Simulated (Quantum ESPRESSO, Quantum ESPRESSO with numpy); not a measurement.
## InGa3P4 (ordered alloy, x = 0.75, cubic ordering, run in its primitive cell, cell built by hand): Seebeck coefficient, 900 K against p-type doping, fitted and tested on a withheld row

The structure was built from a prototype and need not be the compound's stable phase.

System: InGa3P4 (ordered alloy, x = 0.75, cubic ordering, run in its primitive cell, cell built by hand), 3 Ga, 1 In and 4 P in the cell, space group P-43m. Cell as run: a = 5.538, b = 5.538, c = 5.538 Å, angles 90.0, 90.0, 90.0°, 8 atoms.

Method: DFT PBEsol, scalar-relativistic, plane waves, GBRV ultrasoft pseudopotentials (Quantum ESPRESSO 7.5). Settings shared by all rows: cutoff 45 Ry. The valence top is 3-fold degenerate, so holes have several branches whose masses depend on direction. Spin–orbit coupling, left out here, would split a branch off, which lowers the hole density of states and the p-type Seebeck coefficient. Semilocal functionals usually give gaps that are too small, and light masses that are too light along with them. Spin–orbit coupling is left out, which can shift and split bands of the heavier elements.

Mean of the diagonal.

Computed values, one withheld:

```csv
p-type doping (cm⁻³),"Seebeck coefficient, 900 K (μV/K)"
1.000e17,664.3
1.000e18,693.6
3.000e18,601.6
1.000e19,498.4
3.000e19,?
1.000e20,302.6
3.000e20,213.4
1.000e21,126.7
```

**Question.** What Seebeck coefficient, 900 K should the row at p-type doping = 3.000e19 cm⁻³ hold? Fit a suitable law to the other rows.

**Law.** For a non-degenerate semiconductor the Seebeck coefficient moves by (k/e) ln 10 = 198 μV/K for each decade of carriers, a straight line in log10 n. Only rows with |S| over 200 μV/K (a picked bound, near the onset of degeneracy) and past any maximum of |S| are used. In symbols, S = c0 + c1 log10 n, with Seebeck coefficient, 900 K in μV/K.

**Fit.** Least squares on 4 rows: the means are 19.4885 for log10 n and 404 for the value; the sums about the means are Sxx = 2.50053 and Sxy = -486.261. So c1 = Sxy/Sxx = -194.463 and c0 = 404 − c1 × 19.4885 = 4193.8.

```csv
p-type doping (cm⁻³),log10 n,computed,fit,computed − fit
3.000e18,18.477,601.6,600.71,0.89
1.000e19,19,498.4,499.00,-0.60
1.000e20,20,302.6,304.54,-1.94
3.000e20,20.477,213.4,211.78,1.62
```

The slope is -194 μV/K a decade, 98 % of the non-degenerate 198.

**Prediction.** At p-type doping = 3.000e19 cm⁻³, log10 n = 19.477, so the law predicts 406.24 μV/K. The computed value is 404.3 μV/K, 1.94 below the prediction (0.5 % of it). The row lies between fitted rows, so this is an interpolation. The miss is 1.4 times the rms residual of the fit, 1.37.

Measured cost of this study's runs, whether or not they are used above (Quantum ESPRESSO's pw.x, PBEsol, InGa3P4, 8 atoms, cutoff 45 Ry), all on 4 MPI ranks of Intel Xeon Platinum 8488C (Sapphire Rapids), shared host:

| run | k-mesh | dense mesh | runs | wall time |
| --- | --- | --- | --- | --- |
| SCF | 4×4×4 | – | 2 | 42 to 43 s each |
| cell relaxation | 4×4×4 | – | 1 | 4.4 min |
| states at fixed density | 10×10×10 | 10×10×10 | 1 | 91 s |
| bands at fixed density | – | – | 2 | 1.9 to 7.3 min each |

Each time is that of one step. Some steps read the files of earlier runs, which need not all be listed here.

[Launcher and loader lines and one remark on files are left out of these logs.]

[Logs are printed without paths, hosts, clocks, repeated set-up lines and the standing remarks that a program may print on its own settings, such as how far it seeks lower states.]

[Hosts, paths, dates, database ids (printed as entryN), source tags and the programs' standing remarks are cut or masked in the printed files.]
